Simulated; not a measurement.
## KTaO3 (Pm-3m): zone-centre modes against carrier density

Aim: how far do free carriers move the optical modes of KTaO3 (Pm-3m)?

Calculated with an electronic-structure code; DFT LDA, scalar-relativistic, plane waves, PAW; PAW set soft_1.

## 1. The starting structure

The structure is cubic, space group Pm-3m (No. 221). The conventional cell has a = 3.988 Å, b = 3.988 Å, c = 3.988 Å, α = 90.00°, β = 90.00°, γ = 90.00°. Nearest to O lie 2 Ta at 1.99 Å and 4 K at 2.82 Å. Nearest to K lie 12 O at 2.82 Å. Nearest to Ta lie 6 O at 1.99 Å. Farther neighbours and most contacts between anions are not listed.

Structure file:

```cif
data_structure
_symmetry_space_group_name_H-M 'P 1'
_symmetry_Int_Tables_number 1
_cell_length_a 3.9883
_cell_length_b 3.9883
_cell_length_c 3.9883
_cell_angle_alpha 90.000
_cell_angle_beta 90.000
_cell_angle_gamma 90.000
_cell_volume 63.44
loop_
_atom_site_label
_atom_site_type_symbol
_atom_site_fract_x
_atom_site_fract_y
_atom_site_fract_z
_atom_site_occupancy
O1 O 0.50000 0.00000 0.00000 1
O2 O 0.00000 0.50000 0.00000 1
O3 O 0.00000 0.00000 0.50000 1
K4 K 0.50000 0.50000 0.50000 1
Ta5 Ta 0.00000 0.00000 0.00000 1
```

## 2. Bringing the structure to rest

Harmonic phonons are second derivatives at a point where the forces vanish, and they are wanted at zero stress, so atoms and cell are relaxed first.

input.yaml

```yaml
crystal:
  lattice:
    - [3.9883, 0.0, 0.0]
    - [0.0, 3.9883, 0.0]
    - [0.0, 0.0, 3.9883]
  atoms:
    - { symbol: O, position: [0.5, 0.0, 0.0] }
    - { symbol: O, position: [0.0, 0.5, 0.0] }
    - { symbol: O, position: [0.0, 0.0, 0.5] }
    - { symbol: K, position: [0.5, 0.5, 0.5] }
    - { symbol: Ta, position: [0.0, 0.0, 0.0] }
kpoints:
  mp_grid: { grid: [8, 8, 8] }
hamiltonian:
  xc: lda
  pseudopotentials: { kind: paw, paw: { folder: soft_1 }, xc_functional: pbe }
scf:
  occupations: { method: gaussian, width: 0.02 }
output:
  forces: true
  stress: true
  eigenvalues: true
relax:
  adjacent_minimum: "off"
  f_tol: 0.005
  max_steps: 80
  cell: { stress_tol: 0.05 }
```

Launch:

```sh
dft run input.yaml --threads 4 --pin off --max-ram 16384MiB --backend cpu --events-out ev --progress --plain --runs-dir out
```

Numbers of over 12 decimals in the logs are rounded to 6 here.

The log of the run:

```text
Engine: dft, aarch64-unknown-linux-gnu
Pseudopotentials: kind: paw
Pseudopotential: O, paw, valence charge 6, recommended cutoff 420 eV (normal), soft_1/O.paw
Pseudopotential: K, paw, valence charge 9, recommended cutoff 420 eV (normal), soft_1/K.paw
Pseudopotential: Ta, paw, valence charge 13, recommended cutoff 420 eV (normal), soft_1/Ta.paw
Functional definition: SPW92
  exchange = slater_x
  correlation = pw_c
Crystal: 5 atoms, lattice volume = 63.440 Å³
Basis set: ecut = 420 eV, 1237 PW (Γ)
Bands: 25, of which v1, the nominal top of the filled ones, is band 20 counted from 1 (19 counted from 0)
Symmetry: 48 space group operations
Space group: Pm-3m (ITA 221), of the structure as read, at distance tolerance 4.0e-5 Å
k-points: 35 of 512
Non-local potential: O, projectors of the file, l = 0: 2, l = 1: 2, l = 2: 1
Non-local potential: K, projectors of the file, l = 0: 3, l = 1: 2, l = 2: 2
Non-local potential: Ta, projectors of the file, l = 0: 3, l = 1: 2, l = 2: 2, l = 3: 1
PAW form: soft (Blöchl's): semilocal exchange-correlation on the pseudo side does not see the compensation charge
PAW frozen core: O, regenerated for the run's functional, and the local potential with it (the file was generated under x = pbe(κ = 0.804, μ = 0.219515), c = pbe(β = 0.066725))
PAW frozen core: K, regenerated for the run's functional, and the local potential with it (the file was generated under x = pbe(κ = 0.804, μ = 0.219515), c = pbe(β = 0.066725))
PAW frozen core: Ta, regenerated for the run's functional, and the local potential with it (the file was generated under x = pbe(κ = 0.804, μ = 0.219515), c = pbe(β = 0.066725))
PAW one-centre angular grid: O, 110 points (default); XC on 64 Gauss nodes
PAW one-centre angular grid: K, 110 points (default); XC on 64 Gauss nodes
PAW one-centre angular grid: Ta, 590 points (default); XC on 64 Gauss nodes
Initial density: superposition of atomic densities (chi_scale 0.1, normalization cell, long waves kept (reshape's long-wave potential 0.00 eV rms))
Initial wavefunctions: pseudopotential atomic-orbital guess
Functional: x = slater, c = lda
SCF iter   1: F=—  HF=-12852.322064 eV  |F-HF|=—  |Δ(HF+E_count)|=         —  Δρ=5.45e-2  dr2=1.68e0  ethr=3.10e-3  ⟨swp⟩=7.0  Hψ=4402  notcnv=0
preconditioner: auto → Resta (q_TF=auto, 2.526 Å⁻¹)  ε∞=4.5  [insulator: Δε(μ)=2.419 eV  Ē_g=13.581 eV  σ=0.020 eV  W_gap=1.00  n_scr=18 (ndim 8)  ℏωp=25.5 eV  f_vac=0.000  D(μ)=0.00/eV (n_scr^D=0)  ε∞_Penn≈4.5]
SCF iter   2: F=—  HF=-12851.926308 eV  |F-HF|=—  |Δ(HF+E_count)|=   3.96e-1  Δρ=2.77e-2  dr2=4.58e-1  ethr=3.10e-3  ⟨swp⟩=2.2  Hψ=1679  notcnv=0  defer=35
SCF iter   3: F=—  HF=-12851.794396 eV  |F-HF|=—  |Δ(HF+E_count)|=   1.32e-1  Δρ=4.91e-3  dr2=1.44e-2  ethr=1.15e-3  ⟨swp⟩=2.7  Hψ=1598  notcnv=0  defer=35
SCF iter   4: F=—  HF=-12851.791299 eV  |F-HF|=—  |Δ(HF+E_count)|=   3.10e-3  Δρ=2.51e-3  dr2=3.57e-3  ethr=3.60e-5  ⟨swp⟩=2.9  Hψ=1448  notcnv=0  defer=35
SCF iter   5: F=—  HF=-12851.790602 eV  |F-HF|=—  |Δ(HF+E_count)|=   6.97e-4  Δρ=9.34e-4  dr2=3.79e-4  ethr=8.93e-6  ⟨swp⟩=2.0  Hψ=1481  notcnv=0  defer=35
SCF iter   6: F=—  HF=-12851.790543 eV  |F-HF|=—  |Δ(HF+E_count)|=   5.88e-5  Δρ=1.62e-4  dr2=1.19e-5  ethr=9.47e-7  ⟨swp⟩=2.8  Hψ=1421  notcnv=0  defer=35
SCF iter   7: F=—  HF=-12851.790540 eV  |F-HF|=—  |Δ(HF+E_count)|=   3.06e-6  Δρ=2.36e-5  dr2=2.49e-7  ethr=2.97e-8  ⟨swp⟩=2.7  Hψ=1444  notcnv=0  defer=35
SCF iter   8: F=-12851.790540 eV  HF=-12851.790540 eV  |F-HF|=4.33e-10  |Δ(HF+E_count)|=   4.89e-9  Δρ=1.71e-6  dr2=1.88e-9  ethr=2.50e-10  ⟨swp⟩=11.0  Hψ=3969  notcnv=0
SCF 1 converged in 8 iterations: F = -12851.790540 eV  dr2 = 1.88e-9
  greatest PAW one-centre occupation: 0.999 electrons in one spin orbital (limit 2), on the Ta atom at site 4 (counted from 0), in its partial waves of l = 0
relax step   1: F+E_penalty+E_count = -12851.79053982 eV  Δ(F+E_penalty+E_count) = +0.000e0 eV  max|allowed force component| = 6.955e-30 eV/Å  Δτ_max = 0.0000 Å  P = -5.746 GPa  Ω = 63.440 Å³  (8 SCF iters, dr2 threshold 1.00e-7 eV, accepted)
Crystal: 5 atoms, lattice volume = 61.285 Å³
Basis set: ecut = 420 eV, 1213 PW (Γ)
Initial density: handed on by an earlier stage of this run
Initial wavefunctions: those handed on with the density
iter 1 solved again at ethr=3.15e-5 eV; its pass at ethr=3.10e-3 eV (dr2=1.26e-2 eV) is discarded
SCF iter   1: F=—  HF=-12851.830593 eV  |F-HF|=—  |Δ(HF+E_count)|=         —  Δρ=5.51e-3  dr2=1.32e-2  ethr=3.15e-5  ⟨swp⟩=2.1  Hψ=4824  notcnv=0
preconditioner: auto → Resta (q_TF=auto, 2.541 Å⁻¹)  ε∞=4.4  [insulator: Δε(μ)=2.171 eV  Ē_g=14.594 eV  σ=0.020 eV  W_gap=1.00  n_scr=18 (ndim 8)  ℏωp=26.8 eV  f_vac=0.007  D(μ)=0.00/eV (n_scr^D=0)  ε∞_Penn≈4.4]
SCF iter   2: F=—  HF=-12851.826758 eV  |F-HF|=—  |Δ(HF+E_count)|=   3.84e-3  Δρ=1.68e-3  dr2=1.90e-3  ethr=3.15e-5  ⟨swp⟩=2.2  Hψ=1547  notcnv=0
SCF iter   3: F=—  HF=-12851.826179 eV  |F-HF|=—  |Δ(HF+E_count)|=   5.79e-4  Δρ=8.40e-4  dr2=4.16e-4  ethr=4.74e-6  ⟨swp⟩=2.1  Hψ=1323  notcnv=0
SCF iter   4: F=—  HF=-12851.826038 eV  |F-HF|=—  |Δ(HF+E_count)|=   1.41e-4  Δρ=1.69e-4  dr2=1.17e-5  ethr=1.04e-6  ⟨swp⟩=2.0  Hψ=1436  notcnv=0
SCF iter   5: F=-12851.826038 eV  HF=-12851.826038 eV  |F-HF|=1.32e-8  |Δ(HF+E_count)|=   3.31e-7  Δρ=1.83e-5  dr2=2.22e-7  ethr=1.25e-9  ⟨swp⟩=5.1  Hψ=4390  notcnv=0
SCF 2 converged in 5 iterations: F = -12851.826038 eV  dr2 = 2.22e-7
relax step   2: F+E_penalty+E_count = -12851.82603843 eV  Δ(F+E_penalty+E_count) = -3.550e-2 eV  max|allowed force component| = 2.958e-30 eV/Å  Δτ_max = 0.0000 Å  P = +1.628 GPa  Ω = 61.285 Å³  energy of the carried Pulay correction = +6.309e-3 eV  (5 SCF iters, dr2 threshold 5.00e-7 eV, accepted)
Crystal: 5 atoms, lattice volume = 61.748 Å³
iter 1 solved again at ethr=2.09e-6 eV; its pass at ethr=3.10e-3 eV (dr2=8.34e-4 eV) is discarded
SCF iter   1: F=—  HF=-12851.827139 eV  |F-HF|=—  |Δ(HF+E_count)|=         —  Δρ=1.25e-3  dr2=6.83e-4  ethr=2.09e-6  ⟨swp⟩=2.4  Hψ=4811  notcnv=0
preconditioner: auto → Resta (q_TF=auto, 2.538 Å⁻¹)  ε∞=4.8  [insulator: Δε(μ)=2.131 eV  Ē_g=13.293 eV  σ=0.020 eV  W_gap=1.00  n_scr=18 (ndim 8)  ℏωp=25.9 eV  f_vac=0.009  D(μ)=0.00/eV (n_scr^D=0)  ε∞_Penn≈4.8]
SCF iter   2: F=—  HF=-12851.826942 eV  |F-HF|=—  |Δ(HF+E_count)|=   1.97e-4  Δρ=3.77e-4  dr2=9.79e-5  ethr=1.71e-6  ⟨swp⟩=2.0  Hψ=1361  notcnv=0
SCF iter   3: F=—  HF=-12851.826907 eV  |F-HF|=—  |Δ(HF+E_count)|=   3.43e-5  Δρ=1.89e-4  dr2=2.18e-5  ethr=2.45e-7  ⟨swp⟩=2.3  Hψ=1200  notcnv=0
SCF iter   4: F=—  HF=-12851.826900 eV  |F-HF|=—  |Δ(HF+E_count)|=   7.71e-6  Δρ=3.69e-5  dr2=5.91e-7  ethr=5.45e-8  ⟨swp⟩=2.1  Hψ=1450  notcnv=0
SCF iter   5: F=-12851.826900 eV  HF=-12851.826900 eV  |F-HF|=5.42e-10  |Δ(HF+E_count)|=   1.31e-8  Δρ=4.46e-6  dr2=1.34e-8  ethr=1.25e-9  ⟨swp⟩=6.0  Hψ=3500  notcnv=0
SCF 3 converged in 5 iterations: F = -12851.826900 eV  dr2 = 1.34e-8
relax step   3: F+E_penalty+E_count = -12851.82689975 eV  Δ(F+E_penalty+E_count) = -8.613e-4 eV  max|allowed force component| = 7.415e-30 eV/Å  Δτ_max = 0.0000 Å  P = -0.071 GPa  Ω = 61.748 Å³  energy of the carried Pulay correction = +4.934e-3 eV  (5 SCF iters, dr2 threshold 5.00e-7 eV, accepted)
[...]
relax step   4: F+E_penalty+E_count = -12851.82696189 eV  Δ(F+E_penalty+E_count) = -6.215e-5 eV  max|allowed force component| = 1.504e-29 eV/Å  Δτ_max = 0.0000 Å  P = -0.001 GPa  Ω = 61.729 Å³  energy of the carried Pulay correction = +4.992e-3 eV  (4 SCF iters, dr2 threshold 1.27e-8 eV, accepted)
[...]
relax step   5: F+E_penalty+E_count = -12851.82270785 eV  Δ(F+E_penalty+E_count) = +4.254e-3 eV  max|allowed force component| = 3.629e-30 eV/Å  Δτ_max = 0.0000 Å  P = -0.128 GPa  Ω = 61.729 Å³  stress off target by 1.28e-1 GPa  SCF on the basis re-selected at this cell (its energy is not comparable with the rows above)  (5 SCF iters)
[...]
relax step   6: F+E_penalty+E_count = -12851.82282588 eV  Δ(F+E_penalty+E_count) = -1.180e-4 eV  max|allowed force component| = 4.565e-29 eV/Å  Δτ_max = 0.0000 Å  P = -0.000 GPa  Ω = 61.693 Å³  energy of the carried Pulay correction = +1.039e-4 eV  (4 SCF iters, dr2 threshold 4.08e-8 eV, accepted)
iter 1 solved again at ethr=4.16e-9 eV; its pass at ethr=3.10e-3 eV (dr2=1.66e-6 eV) is discarded
SCF iter   1: F=—  HF=-12851.822826 eV  |F-HF|=—  |Δ(HF+E_count)|=         —  Δρ=2.84e-6  dr2=3.81e-9  ethr=4.16e-9  ⟨swp⟩=3.4  Hψ=7045  notcnv=0
SCF iter   2: F=—  HF=-12851.822826 eV  |F-HF|=—  |Δ(HF+E_count)|=   1.39e-9  Δρ=1.75e-6  dr2=1.64e-9  ethr=9.51e-12  ⟨swp⟩=2.1  Hψ=1140  notcnv=0
SCF iter   3: F=-12851.822826 eV  HF=-12851.822826 eV  |F-HF|=2.55e-11  |Δ(HF+E_count)|=  6.37e-11  Δρ=2.87e-7  dr2=4.72e-11  ethr=1.00e-12  ⟨swp⟩=3.4  Hψ=3914  notcnv=0
SCF 7 converged in 3 iterations: F = -12851.822826 eV  dr2 = 4.72e-11
relax step   7: F+E_penalty+E_count = -12851.82282588 eV  Δ(F+E_penalty+E_count) = -3.056e-10 eV  max|allowed force component| = 1.714e-29 eV/Å  Δτ_max = 0.0000 Å  P = -0.002 GPa  Ω = 61.693 Å³  stress off target by 1.62e-3 GPa  SCF on the basis re-selected at this cell (its energy is not comparable with the rows above)  (3 SCF iters)
basis re-selected at this cell: Δ(F+E_penalty+E_count) = -3.056e-10 eV, ΔP = -0.001 GPa vs the last step (what re-selecting the basis moved, of the pressure what is left beyond the Pulay correction that the steps carried, after the strain that the cell walked since its last selection, with what the two solves' SCF thresholds leave and, on support functions, any second-order correction that the steps lacked; it is no  [...]
SCF converged after 3 iterations
Free energy (F): -12851.822826 eV
Harris-Foulkes:  -12851.822826 eV  (|F-HF|=2.55e-11)
Internal energy: -12851.822826 eV  (E = F + TS)
E sigma→0 (E₀):  -12851.822826 eV
Fermi energy:    9.794224 eV
--- Per-component energies (eV) ---
  E_band       = -250.683363
  E_kinetic    = 1148.504855
  E_local      = -2185.667726  (includes V_loc(G=0)·N_el)
  E_nonlocal   = 175.114837
  E_hartree    = 776.870704
  E_xc         = -662.942245
  E_vxc        = -669.685855  (∫ρ·V_xc dr)
  E_paw        = -9256.797227  (= ΣΔE_a)
  E_vpaw       = -272.693199  (= ΣTr[D̂ρ^β])
  E_aug_tail   = 0.002531  (compensation charges beyond the density's cutoff)
  E_ewald      = -2847.715817
  E_core_change = 0.807262  (= ΣΔE_core)
  E_smearing   = -0.000000  (= −TS)
  E_closure    = -0.000000  (closes the sum)
  Σ components = -12851.822826   (vs F -12851.822826, Δ=0.00e0)
--- Forces (eV/Å), atoms counted from 1 ---
  atom   1  O     -0.00000000     0.00000000    -0.00000000
  atom   2  O      0.00000000     0.00000000    -0.00000000
  atom   3  O      0.00000000    -0.00000000     0.00000000
  atom   4  K      0.00000000     0.00000000     0.00000000
  atom   5  Ta    -0.00000000     0.00000000    -0.00000000
  max |Σ_I F_I| component: 1.95e-29 eV/Å
--- Stress (GPa, compression-positive) ---
       -0.001619      -0.000000      -0.000000
       -0.000000      -0.001619       0.000000
       -0.000000       0.000000      -0.001619
  P = ⅓ Tr σ = -0.0016 GPa (-0.016 kbar)
--- Band table (eV; the first three rows and the last of 35) ---
  k-point 0: bands = [... 16 lower, 7.6053, 8.1114, 8.1114, 8.1114, 10.8631, 10.8631, 10.8631, 15.3260, ... 1 higher]
  k-point 1: bands = [... 16 lower, 7.5239, 7.6382, 8.0255, 8.0255, 10.8881, 11.3773, 11.3773, 15.6116, ... 1 higher]
  k-point 2: bands = [... 16 lower, 6.9904, 7.3379, 7.9420, 7.9420, 10.9498, 12.4449, 12.4449, 15.9098, ... 1 higher]
  k-point 34: bands = [... 16 lower, 4.7068, 8.7253, 8.7253, 8.7253, 15.4137, 15.4137, 15.4137, 17.5379, ... 1 higher]
--- Relaxed structure (5 steps of the walk, 5 accepted, 2 SCFs on fresh bases) ---
  F+E_penalty+E_count = -12851.82282588 eV   max|allowed force component| = 1.714e-29 eV/Å   (the final SCF, on the basis selected at the relaxed cell)
  cell:  # Å, volume = 61.6934 Å³
    - [3.951356, 0, 0]
    - [0, 3.951356, 0]
    - [0, 0, 3.951356]
  atoms:
    - { symbol: O, position: [0.500000, 0, 0] }
    - { symbol: O, position: [0, 0.500000, 0] }
    - { symbol: O, position: [0, 0, 0.500000] }
    - { symbol: K, position: [0.500000, 0.500000, 0.500000] }
    - { symbol: Ta, position: [0, 0, 0] }
```

Wall time 5.3 s (4 threads of Arm Neoverse V2, shared host); peak memory 0.39 GiB.

Step by step:

```
step  energy less that of the first step (eV)  largest force component (eV/Å)  pressure (GPa)  volume (Å³)
   1                                   0.0000                          0.0000           -5.75        63.44
   2                                  -0.0355                          0.0000            1.63        61.29
   3                                  -0.0364                          0.0000           -0.07        61.75
   4                                  -0.0364                          0.0000            0.00        61.73
  5*                                  -0.0322                          0.0000           -0.13        61.73
   6                                  -0.0323                          0.0000            0.00        61.69
  7*                                  -0.0323                          0.0000            0.00        61.69
```

Relaxation steps marked * repeat the geometry before them on a plane-wave basis chosen anew for their cell, so energy and pressure can jump there.

Forces are held to the 48 operations that the run works with; a distortion that breaks them can't arise in this run.

```
conventional cell, symmetrised  before  after  change
                         a (Å)   3.988  3.951  -0.9 %
                         b (Å)   3.988  3.951  -0.9 %
                         c (Å)   3.988  3.951  -0.9 %
              volume (Å³/atom)   12.69  12.34  -2.8 %
```

The relaxed structure:

```xyz
5
Lattice="3.9514 0.0000 0.0000 0.0000 3.9514 0.0000 0.0000 0.0000 3.9514" Properties=species:S:1:pos:R:3 pbc="T T T"
O     1.9757    0.0000    0.0000
O     0.0000    1.9757    0.0000
O     0.0000    0.0000    1.9757
K     1.9757    1.9757    1.9757
Ta    0.0000    0.0000    0.0000
```

This step gave:

```yaml
pressure: -0.001619 GPa
gap_on_the_k_mesh: 2.138 eV
volume_per_atom: 12.34 Å³
```

In this step the volume went from 12.69 to 12.34 Å³/atom.

## 3. Tight relaxation

Phonons need small forces and stress, so the relaxation is finished with tight tolerances on 8×8×8 k points.

Changes to input.yaml since step 2:

```diff
@@ -2,5 +2,5 @@
   lattice:
-    - [3.9883, 0.0, 0.0]
-    - [0.0, 3.9883, 0.0]
-    - [0.0, 0.0, 3.9883]
+    - [3.9513563167, 0.0, 0.0]
+    - [0.0, 3.9513563167, 0.0]
+    - [0.0, 0.0, 3.9513563167]
   atoms:
@@ -17,3 +17,3 @@
 scf:
-  occupations: { method: gaussian, width: 0.02 }
+  occupations: { method: fixed }
 output:
@@ -22,6 +22,10 @@
   eigenvalues: true
+  write_density: true
+  write_potential: true
+  elf: true
+  volumetric_format: npy
 relax:
   adjacent_minimum: "off"
-  f_tol: 0.005
-  max_steps: 80
-  cell: { stress_tol: 0.05 }
+  f_tol: 0.001
+  max_steps: 60
+  cell: { stress_tol: 0.01 }
```

The log of the run:

```text
[...]
Crystal: 5 atoms, lattice volume = 61.693 Å³
Basis set: ecut = 420 eV, 1213 PW (Γ)
Bands: 25, of which v1, the nominal top of the filled ones, is band 20 counted from 1 (19 counted from 0)
Symmetry: 48 space group operations
[...]
k-points: 35 of 512
[...]
--- Relaxed structure (1 steps of the walk, 1 accepted, 1 SCFs on fresh bases) ---
[...]
cell:  # Å, volume = 61.6934 Å³
    - [3.9513563167, 0.0, 0.0]
    - [0.0, 3.9513563167, 0.0]
    - [0.0, 0.0, 3.9513563167]
  atoms:
    - { symbol: O, position: [0.500000, 0.0, 0.0] }
    - { symbol: O, position: [0.0, 0.500000, 0.0] }
    - { symbol: O, position: [0.0, 0.0, 0.500000] }
    - { symbol: K, position: [0.500000, 0.500000, 0.500000] }
    - { symbol: Ta, position: [0.0, 0.0, 0.0] }
[key lines of the parts left out:]
SCF converged after 5 iterations
Free energy (F): -12851.822826 eV
Fermi energy:    8.725308 eV
P = ⅓ Tr σ = -0.0016 GPa (-0.016 kbar)
```

Wall time 2 s (4 threads); peak memory 0.37 GiB.

Little changed from the start: no atom moved by 0.005 Å and no cell edge by 0.1 %.

Numbers from this step:

| Property | Result |
| --- | --- |
| pressure | -0.001584 GPa |

Valence density in the ac plane at fractional y = 0.000, with atoms of O and Ta within 0.2 Å of it. It is the smooth field of the valence electrons, not physical close to the nuclei.

Values in e/Å³, 14 rows by 14 columns, each cell a mean:
```
4.4 4.5 2.8 1.0 1.0 2.4 4.9 6.2 4.3 1.7 0.8 1.4 3.6 4.6
4.0 3.3 1.6 0.6 0.6 1.2 2.2 2.8 2.0 0.9 0.5 0.8 2.1 3.6
1.7 1.2 0.6 0.3 0.3 0.4 0.6 0.7 0.6 0.4 0.3 0.3 0.8 1.4
1.0 0.8 0.4 0.2 0.2 0.2 0.2 0.2 0.2 0.2 0.2 0.3 0.5 0.8
2.1 1.5 0.7 0.3 0.1 0.1 0.1 0.1 0.1 0.1 0.2 0.4 0.9 1.7
5.5 3.7 1.3 0.4 0.1 0.1 0.0 0.0 0.0 0.1 0.2 0.6 2.0 4.3
8.0 5.4 1.8 0.5 0.2 0.1 0.0 0.0 0.0 0.1 0.2 0.7 2.8 6.2
6.3 4.2 1.5 0.4 0.2 0.1 0.0 0.0 0.0 0.1 0.2 0.6 2.2 4.9
3.0 2.1 0.9 0.3 0.1 0.1 0.1 0.1 0.1 0.1 0.2 0.4 1.2 2.4
1.1 0.9 0.5 0.2 0.1 0.1 0.2 0.2 0.1 0.1 0.2 0.3 0.6 1.0
1.3 0.9 0.5 0.3 0.2 0.3 0.4 0.5 0.4 0.3 0.2 0.3 0.6 1.0
3.2 2.5 1.2 0.5 0.5 0.9 1.5 1.8 1.3 0.7 0.4 0.6 1.6 2.8
4.6 4.4 2.5 0.9 0.9 2.1 4.2 5.4 3.7 1.5 0.8 1.2 3.3 4.5
3.6 4.6 3.2 1.3 1.1 3.0 6.3 8.0 5.5 2.1 1.0 1.7 4.0 4.4
```
Columns run along a (4.0 Å), rows up along c (4.0 Å). Atoms in or near the plane, at fractional coordinates: O at (0.50, 0.00), O at (0.00, 0.50), Ta at (0.00, 0.00).

ELF in the ac plane at fractional y = 0.000, with atoms of O and Ta within 0.2 Å of it. It is the smooth field of the valence electrons, not physical close to the nuclei.

Values, 14 rows by 14 columns, each cell a mean:
```
0.35 0.62 0.69 0.32 0.49 0.80 0.67 0.54 0.72 0.75 0.36 0.43 0.74 0.54
0.72 0.74 0.53 0.21 0.42 0.78 0.80 0.78 0.80 0.70 0.30 0.28 0.64 0.74
0.48 0.40 0.21 0.11 0.26 0.57 0.71 0.74 0.69 0.48 0.19 0.12 0.28 0.43
0.39 0.35 0.27 0.15 0.12 0.24 0.40 0.46 0.37 0.19 0.11 0.19 0.30 0.36
0.76 0.75 0.65 0.39 0.13 0.07 0.10 0.13 0.09 0.07 0.19 0.48 0.70 0.75
0.63 0.75 0.79 0.62 0.26 0.05 0.02 0.02 0.02 0.09 0.37 0.69 0.80 0.72
0.34 0.62 0.80 0.69 0.35 0.06 0.02 0.01 0.02 0.13 0.46 0.74 0.78 0.54
0.55 0.72 0.80 0.65 0.29 0.05 0.02 0.02 0.02 0.10 0.40 0.71 0.80 0.67
0.78 0.80 0.73 0.48 0.17 0.05 0.05 0.06 0.05 0.07 0.24 0.57 0.78 0.80
0.51 0.48 0.38 0.21 0.11 0.17 0.29 0.35 0.26 0.13 0.12 0.26 0.42 0.49
0.36 0.30 0.17 0.10 0.21 0.48 0.65 0.69 0.62 0.39 0.15 0.11 0.21 0.32
0.71 0.67 0.42 0.17 0.38 0.73 0.80 0.80 0.79 0.65 0.27 0.21 0.53 0.69
0.47 0.67 0.67 0.30 0.48 0.80 0.72 0.62 0.75 0.75 0.35 0.40 0.74 0.62
0.10 0.47 0.71 0.36 0.51 0.78 0.55 0.34 0.63 0.76 0.39 0.48 0.72 0.35
```
Columns run along a (4.0 Å), rows up along c (4.0 Å). Atoms in or near the plane, at fractional coordinates: O at (0.50, 0.00), O at (0.00, 0.50), Ta at (0.00, 0.00).

Electrostatic potential energy in the ac plane at fractional y = 0.000, with atoms of O and Ta within 0.2 Å of it. With pseudopotentials it is smooth inside the atoms' cores, unlike the true potential.

Ten even steps from '0' (-52 eV) to '9' (14 eV), each cell a mean:
```
00267532367510
12478755688631
45789999999865
77899999999987
56999999999986
34799999999963
13699999999952
23799999999953
45899999999975
78899999999987
56789999999876
23578876798742
00368533467520
00257421357410
```
Columns run along a (4.0 Å; values clipped at the 3rd and 97th percentile), rows up along c (4.0 Å). Atoms in or near the plane, at fractional coordinates: O at (0.50, 0.00), O at (0.00, 0.50), Ta at (0.00, 0.00).

The forces vanish by symmetry and the pressure is -0.002 GPa, within the tolerances set. The cell now holds 12.34 Å³/atom.

[end of part 1 of 2]

[Logs are printed without paths, hosts, clocks, repeated set-up lines and the standing remarks that a program may print on its own settings, such as how far it seeks lower states.]

[Hosts, paths, dates, database ids (printed as entryN), source tags and the programs' standing remarks are cut or masked in the printed files.]
